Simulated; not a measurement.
Entries from a set of simulations; values are calculated unless marked as measured.

```json
{"subject": "Hf2NF2 monolayer: phonons and vibrational spectra", "lattice_ang": [[3.2203, 0.0, 0.0], [-1.6102, 2.7889, 0.0], [0.0, 0.0, 33.2]], "atoms": [["N", 1.0, 0.0, 0.3012], ["Hf", 0.3333, 0.6667, 0.3355], ["Hf", 0.6667, 0.3333, 0.2669], ["F", 0.6667, 0.3333, 0.3755], ["F", 0.3333, 0.6667, 0.2269]], "method": "DFT PBEsol, scalar-relativistic, plane waves, PAW; PAW set soft_1", "program": "unnamed code", "settings_of_one_run": "cutoff 420 eV, 12×12×1 k-mesh, 4×4×1 q-mesh, Methfessel-Paxton occupations, smearing width 0.2 eV, PAW set soft 1", "cost": "5 runs, 38 min in all on 4 threads of Arm Neoverse V1, shared host (the runs of this entry)", "notes": "Values taken over the cell’s volume include its vacuum. The program’s warnings: eigensolver not converged, symmetry narrowed by fft grid and vibrations at or below zero. With no gap, or one that is small against the smearing, the frequencies hang on the k mesh and the smearing, most of all near Kohn anomalies. The phonon runs are without spin polarisation, although the cell has an odd electron count. In a sheet or slab the interpolated bending branch near Γ is rough, since the rotational sum rule isn’t imposed. Spin-orbit coupling is left out, which can matter for the heavy elements here. The PAW files were made for PBE and serve the other functionals too. A phonon run warned that its eigensolver left some bands unconverged in a pass. The starting cell was built on a prototype and not taken from a measurement. These are harmonic frequencies at zero temperature: anharmonic shifts, linewidths and thermal expansion are left out.", "results": {"space_group_after_relaxation_within_0p01_a": "P-3m1", "area_per_atom": "1.80 Å²", "electronic_character": "no gap on this mesh", "highest_optical_mode_at_the_zone_centre_no_lo_to_term": "652 cm⁻¹", "lowest_optical_zone_centre_mode": "128 cm⁻¹", "lowest_mode_on_the_q_mesh_acoustic_modes_at_gamma_apart": "58.3 cm⁻¹", "highest_frequency_on_the_path_or_at_a_solved_wavevector": "652 cm⁻¹", "imaginary_modes_on_the_4x4x1_q_mesh": "none"}}
```

[Logs are printed without paths, hosts, clocks, repeated set-up lines and the standing remarks that a program may print on its own settings, such as how far it seeks lower states.]

[Hosts, paths, dates, database ids (printed as entryN), source tags and the programs' standing remarks are cut or masked in the printed files.]
